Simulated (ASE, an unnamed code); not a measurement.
# A ladder of settings on BN(111) slab, H on both faces (150 atoms), part 2 of 2

Aim: see how far forces, energy and gap of BN(111) slab, H on both faces (150 atoms) move when the settings change, and what each change costs. A setting counts as converged where the r.m.s. difference of forces stays under 1 % of the r.m.s. force.

unnamed code; Kohn-Sham DFT, PBE, PAW (set soft_2), plane waves.

The cell: 50 B, 50 N and 50 H. Beside vacuum, support functions can miss their usual error bounds without a warning. Only the Γ point is sampled in the main run, in a cell whose shortest periodic width is 11 Å.

So far. Step 8 (Support functions low): Forces differ from the reference by 4.5 meV/Å r.m.s., 0.45 % of their size, within a tolerance of 1 %; the energy by -3.7 meV/atom. It took 2.9 min and 11 cycles; the reference's time can't be set against it, since the two runs asked for unlike analyses. Step 9 (With scf.lower_state_search = "off"): Forces differ from the reference by 0 meV/Å r.m.s., 0 % of their size. The change had no effect here: energy, forces and cycles are those of the reference.

## (11) What the reference run shows

The comparisons rest on this run, so its electronic structure is set out here.

Length of the force by element:

```
element  coordination  atoms  mean length of the force (eV/Å)  spread   least  most
      B           all     50                             1.59   0.629   0.362  3.42
      H           all     50                            0.882   0.985  0.0766  5.94
      N           all     50                             1.85    1.07   0.353  5.97
```

Intrinsic-atomic-orbital charges by element:

```
element  coordination  atoms  mean charge (e)  spread   least    most
      B           all     50            0.193   0.123  0.0589   0.327
      H           all     50            0.144  0.0957  0.0311   0.277
      N           all     50           -0.338  0.0549  -0.437  -0.272
```

By region:

```
  region  atoms  mean length of the force (eV/Å)  net charge (e)
    slab    100                             1.72           -7.21
hydrogen     50                            0.882            7.21
```

Density of states as counts of states in windows of 1 eV (from the Fermi level), total and the larger projections:

```
from (eV)  to (eV)  total   N p   B p   H s  hydrogen  B s   N s
      -18      -17   20.2   0.7   5.5   1.4       1.4  2.1  10.3
      -17      -16    6.8   0.4   2.1   0.1       0.1  0.7   3.4
      -16      -15   18.9   0.9   5.8   0.3       0.3  1.8  10.0
      -15      -14   10.4   0.4   3.1   0.0       0.0  0.8   6.0
      -14      -12    0.0   0.0   0.0   0.0       0.0  0.0   0.0
      -12      -11    2.1   1.2   0.1   0.3       0.3  0.3   0.1
      -11      -10   36.0  21.7   6.3   2.4       2.4  4.2   1.1
      -10       -9   35.9  22.9   3.2   5.2       5.2  3.4   1.0
       -9       -8   23.1  14.8   5.2   0.7       0.7  1.5   0.9
       -8       -7   36.9  22.9   6.4   1.6       1.6  4.8   1.0
       -7       -6   27.0  15.2   5.7   2.5       2.5  2.0   1.3
       -6       -5   48.1  30.3  12.7   1.9       1.9  2.2   0.7
       -5       -4   35.0  23.4   9.6   0.9       0.9  0.7   0.3
       -4       -3   28.0  19.5   5.2   0.8       0.8  1.4   1.0
       -3       -2   12.0   8.8   3.0   0.0       0.0  0.0   0.0
       -2       -1   46.3  14.7  15.7  13.2      13.2  1.6   0.6
       -1        0   19.7   5.8   6.7   6.1       6.1  0.7   0.2
        0        1    2.0   0.4   0.1   0.6       0.6  0.0   0.1
        1        2   12.0   1.7   0.6   3.9       3.9  0.1   0.9
        2        3    0.7   0.1   0.0   0.3       0.3  0.0   0.1
        3        4   23.3   1.7   1.9   6.5       6.5  0.1   2.4
        4        5   14.1   0.5   0.6   1.2       1.2  0.0   0.6
```

Between -22 and -18 eV lie 44 more states.

The levels nearest the highest filled one (over half full), pooled over k-points and spins:

```
level less the highest filled one (eV)  occupation
                                -0.360           2
                                -0.325           2
                                -0.247           2
                                -0.167           2
                               -0.0529           2
                                     0           2
                                  1.15           0
                                  1.84           0
                                  1.91           0
                                  1.95           0
                                  1.95           0
                                  1.98           0
```

Planar average of the electrostatic potential energy along the normal, with the Fermi level as zero, after a running mean with a triangular window 4 Å wide at its base:

```
height (Å)  potential energy (eV)
       0.0                   4.19
       0.4                   3.94
       1.0                   3.59
       1.4                   3.34
       2.0                   2.99
       2.4                   2.73
       2.8                   2.47
       3.4                   2.09
       3.8                   1.75
       4.3                   1.08
       4.8                   0.34
       5.2                  -0.95
       5.7                  -3.70
       6.2                  -6.00
       6.7                  -8.62
       7.1                  -9.97
       7.6                 -10.46
       8.1                 -10.02
       8.5                  -9.45
       9.1                  -8.40
       9.5                  -6.87
      10.0                  -4.59
      10.5                  -1.00
      10.9                   1.70
      11.5                   4.65
      11.9                   5.83
      12.3                   6.29
      12.9                   6.43
      13.3                   6.30
      13.9                   5.99
      14.3                   5.74
      14.7                   5.48
      15.3                   5.14
      15.7                   4.88
      16.3                   4.54
      16.7                   4.28
```

Valence density in the ca plane at fractional y = 0.000, with atoms of N and H within 0.2 Å of it. It is the smooth field of the valence electrons, not physical close to the nuclei.

Ten steps, logarithmic in the rise over the least value, from '0' (0.0 e/Å³) to '9' (3.6 e/Å³), each cell a mean:
```
00000000000001367899643444322100000000000000
00000000000000124566545676543210000000000000
00000000000000113455555777544210000000000000
00000000000001246787644555432110000000000000
00000000000001478999642333221100000000000000
00000000000001357898643454322100000000000000
00000000000000123566545676543210000000000000
00000000000000123466545676543210000000000000
00000000000001356898643454332100000000000000
00000000000001478999742333221100000000000000
00000000000001246788644555432110000000000000
00000000000000123455545777544210000000000000
00000000000000124566545676543210000000000000
00000000000001367898643444322100000000000000
00000000000001478999742333221100000000000000
00000000000000245787644555432210000000000000
00000000000000112455555776543210000000000000
00000000000000134677545666433210000000000000
00000000000001367899743343221100000000000000
00000000000001378899743343322100000000000000
00000000000000234677644566443210000000000000
00000000000000112455545677544210000000000000
00000000000000235677644565433210000000000000
00000000000001478999742333221100000000000000
```
Columns run along c (16.8 Å), rows up along a (12.8 Å). Atoms in or near the plane, at fractional coordinates: N at (0.42, 0.00), N at (0.42, 0.20), N at (0.42, 0.40), N at (0.42, 0.60), N at (0.42, 0.80), H at (0.36, 0.00), H at (0.36, 0.20), H at (0.36, 0.40), H at (0.36, 0.60), H at (0.36, 0.80).

Electrostatic potential energy in the ca plane at fractional y = 0.000, with atoms of N and H within 0.2 Å of it. With pseudopotentials it is smooth inside the atoms' cores, unlike the true potential.

Values in eV, 13 rows by 16 columns, each cell a mean:
```
  4   3   3   2   1  -6 -16  -8   0   1   6   7   7   6   5   5
  4   3   3   2   1   0  -5  -5  -3  -2   6   7   7   6   5   5
  4   3   3   2   1 -14 -30 -11   2   3   7   7   7   6   5   5
  4   3   3   2   1   0  -6  -5  -2  -2   6   7   7   6   5   5
  4   3   3   2   1  -6 -16  -7   1   1   6   7   7   6   5   5
  4   3   3   2   1 -10 -22  -9   2   2   6   7   7   6   5   5
  4   3   3   2   1   0  -3  -5  -3  -4   6   7   7   6   5   5
  4   3   3   2   1 -13 -27 -10   2   3   7   7   7   6   5   5
  4   3   3   2   1  -2 -11  -7   0   0   6   7   7   6   5   5
  4   3   3   2   1  -2 -10  -7  -1   0   6   7   7   6   5   5
  4   3   3   2   1 -14 -27 -12   2   3   7   7   7   6   5   5
  4   3   3   2   1   0  -3  -6  -3  -4   5   7   7   6   5   5
  4   3   3   2   1  -9 -22  -9   2   2   6   7   7   6   5   5
```
Columns run along c (16.8 Å; values clipped at the 3rd and 97th percentile), rows up along a (12.8 Å). Atoms in or near the plane, at fractional coordinates: N at (0.42, 0.00), N at (0.42, 0.20), N at (0.42, 0.40), N at (0.42, 0.60), N at (0.42, 0.80), H at (0.36, 0.00), H at (0.36, 0.20), H at (0.36, 0.40), H at (0.36, 0.60), H at (0.36, 0.80).

Mean intrinsic-atomic-orbital charges: B +0.19, H +0.14, N -0.34 e. Charges this small depend on the projection, at times even in sign. By these charges the region 'hydrogen' has given 7.2 e to 'slab'; where the regions aren't neutral units, this includes their ionic charge. The potential slopes across the vacuum by 0.61 eV/Å: the slab bears a dipole, and with periodic images along the normal there is no flat vacuum level to read.

## (12) Local order

These statistics describe the geometry on which the runs were made.

Normalised to the volume that the atoms fill. g(r), total and by pair (bins of 0.2 Å):

```
r (Å)  total   B-B   B-H   B-N   H-H   H-N    N-N
 0.90   0.15  0.00  0.00  0.00  0.00  0.68   0.00
 1.10   1.04  0.00  1.61  0.00  0.00  3.08   0.00
 1.30   0.25  0.00  1.14  0.00  0.00  0.00   0.00
 1.50   2.20  0.00  0.00  9.87  0.00  0.00   0.00
 1.70   0.28  0.00  0.00  1.24  0.00  0.00   0.00
 1.90   0.00  0.00  0.00  0.00  0.00  0.00   0.00
 2.10   0.57  0.00  2.48  0.00  0.00  0.07   0.00
 2.30   0.52  0.00  0.09  0.00  0.00  2.23   0.00
 2.50   2.98  9.90  0.00  0.00  6.65  0.00  10.30
 2.70   0.98  0.81  0.63  0.00  0.50  2.93   0.45
 2.90   1.32  0.00  2.31  3.46  0.00  0.16   0.00
 3.10   0.68  0.00  0.00  3.04  0.00  0.00   0.00
 3.30   0.35  0.00  1.06  0.00  0.00  0.52   0.00
 3.50   0.54  0.54  0.49  0.00  0.00  1.47   0.39
 3.70   0.39  1.25  0.41  0.00  0.00  0.00   1.40
 3.90   0.99  0.00  0.76  3.71  0.00  0.00   0.00
 4.10   0.32  0.00  0.65  0.06  0.00  0.74   0.00
 4.30   0.83  0.85  0.92  0.00  0.38  1.89   0.69
 4.50   1.62  3.93  1.15  0.00  2.01  1.12   4.09
 4.70   0.70  0.00  0.86  2.12  0.00  0.14   0.00
 4.90   0.21  0.00  0.00  0.00  0.10  0.91   0.00
 5.10   1.04  1.79  0.95  0.00  2.60  0.64   1.79
 5.30   1.03  0.00  1.62  2.40  0.00  0.63   0.00
 5.50   0.46  0.00  0.74  0.05  0.03  1.27   0.00
 5.70   0.46  1.43  0.02  0.00  0.70  0.26   1.43
 5.90   0.30  0.00  0.00  1.33  0.00  0.00   0.00
 6.10   0.32  0.02  0.33  0.00  0.57  0.83   0.00
 6.30   0.36  0.58  0.60  0.02  0.64  0.09   0.59
```

Bonds by pair of elements; cutoffs follow the first minimum of g(r), held within bounds set by covalent radii, and pairs that aren't listed don't count as bonded:

```
pair A-B  cutoff (Å)  bonds  mean length (Å)  spread (Å)  shortest (Å)  B about A  A about B
     B-H        1.44     25             1.19       0.033          1.12        0.5        0.5
     B-N        1.89    175             1.57       0.028          1.48        3.5        3.5
     H-N        1.27     25             1.02       0.031         0.923        0.5        0.5
```

How many atoms have how many bonded neighbours:

```
element  mean   1   4
      B     4   0  50
      H     1  50   0
      N     4   0  50
```

First main peaks of g(r), for some of the pairs, lie near 2.56 Å (B-B), 1.19 Å (B-H), 1.57 Å (B-N), 2.56 Å (H-H), 1.02 Å (H-N) and 2.56 Å (N-N). Counting bonds as in the table, all B atoms have 4, all H atoms have 1 and all N atoms have 4 bonded neighbours.

A closer look about N50, which bears the longest force: 13 atoms, nearest first, numbered in the order of the input, with positions taken from that point.

```
atom      x      y      z  distance (Å)  bonds  intrinsic-atomic-orbital charge (e)     Fx     Fy  Fz (eV/Å)
 N50   0.00   0.00   0.00          0.00      4                                -0.44   0.50  -0.58       5.92
H125  -0.01  -0.01  -0.92          0.92      1                                 0.28  -0.04  -0.05      -5.94
 B29   0.00   1.46   0.56          1.57      4                                 0.32   1.15  -0.04       1.87
 B25  -1.25  -0.75   0.58          1.57      4                                 0.32   0.24  -0.48       1.64
 B45   1.30  -0.77   0.55          1.61      4                                 0.32  -0.33   0.54       1.48
 N30  -2.51  -0.03   0.04          2.52      4                                -0.39  -0.56   0.27       0.38
 N34  -1.25   2.21   0.02          2.53      4                                -0.39  -0.39  -0.39       0.30
 N70   2.56   0.00   0.05          2.56      4                                -0.40   0.71  -0.88       0.94
 N32   0.01   1.44   2.13          2.57      4                                -0.29   0.53   0.83      -1.77
 N54   1.33   2.20   0.06          2.57      4                                -0.39  -0.59  -0.02      -0.63
 N48   1.30  -0.76   2.11          2.59      4                                -0.29   0.94   0.26      -1.49
 N46  -1.28  -2.25   0.05          2.59      4                                -0.38   1.20   0.46      -0.72
 N28  -1.22  -0.77   2.15          2.59      4                                -0.28  -1.02   0.21      -2.44
```

The column of bonds counts only the pairs B-H within 1.44 Å, B-N within 1.89 Å, H-N within 1.27 Å; other neighbours, such as metal atoms beside each other in a compound, aren't counted, and periodic images can show an atom twice.

## (13) Results

```
free energy per atom                             : -185.9246 eV/atom
r.m.s. force component                           : 1.013 eV/Å
gap (highest filled to lowest empty level) : 1.15 eV
wall time of the 8 DFT runs                      : 20 min
```

Tightening the reference moves its forces by 0.26 % with a cutoff of 500 eV and 0.78 % with the k-mesh 2×2×1, within the tolerance. Of the other numerical variants, support functions medium (0.44 %) and support functions low (0.45 %) stay within 1 % of the reference. Scf.lower_state_search = "off" had no effect here: forces stay within 0.002 meV/Å and the energy within 0.002 meV/atom. Among the changes of functional, dispersion, potentials or spin set against this reference, functional RPBE moves the forces most, by 66 meV/Å r.m.s. (6.5 %). At 150 atoms the fastest of the runs at a preset level, support functions low, takes roughly 3.8 times the time of plane waves (whose run also made extra analyses, so the like-for-like ratio is larger), in 11 SCF cycles against 9. Differences between support functions and plane waves include what basis error the plane-wave run still has.

The highest filled and lowest empty levels differ by 1.15 eV (at Γ alone); states at the surface or the caps may set this spacing. Counting bonds as in the table, all B atoms have 4, all H atoms have 1 and all N atoms have 4 bonded neighbours.

Caveats: The geometry was built by rule, was displaced at random and isn't relaxed at this level: its force components are 1.0 eV/Å r.m.s. The slab bears a dipole and has periodic images along its normal, so a spurious field crosses the vacuum.

Measured cost of this study's runs, whether or not they are used above (BHN, 150 atoms), on shared hosts:

| program | run | level | k-mesh | cutoff | hardware | runs | wall time |
| --- | --- | --- | --- | --- | --- | --- | --- |
| ASE | building the cell | – | – | – | 1 thread of Intel Xeon at 2.80GHz (Skylake/Cascade Lake) | 1 | 1.6 s |
| unnamed code | SCF and DOS | PBE | 1×1×1 | 420 eV | 4 threads of Arm Neoverse V1 | 2 | 42 to 46 s each |
| unnamed code | SCF and DOS | PBE | 1×1×1 | 1320 eV | 4 threads of Arm Neoverse V1 | 1 | 7.1 min |
| unnamed code | SCF and DOS | RPBE | 1×1×1 | 420 eV | 4 threads of Arm Neoverse V1 | 1 | 42 s |
| unnamed code | SCF and DOS | PBE, medium-accuracy support functions | 1×1×1 | 420 eV | 4 threads of Arm Neoverse V1 | 1 | 3.3 min |
| unnamed code | SCF and DOS | PBE | 1×1×1 | 500 eV | 4 threads of Arm Neoverse V1 | 1 | 55 s |
| unnamed code | SCF and DOS | PBE | 2×2×1 | 420 eV | 4 threads of Arm Neoverse V1 | 1 | 3.5 min |
| unnamed code | SCF and DOS | PBE, low-accuracy support functions | 1×1×1 | 420 eV | 4 threads of Arm Neoverse V1 | 1 | 2.9 min |

[Logs are printed without paths, hosts, clocks, repeated set-up lines and the standing remarks that a program may print on its own settings, such as how far it seeks lower states.]

[Hosts, paths, dates, database ids (printed as entryN), source tags and the programs' standing remarks are cut or masked in the printed files.]
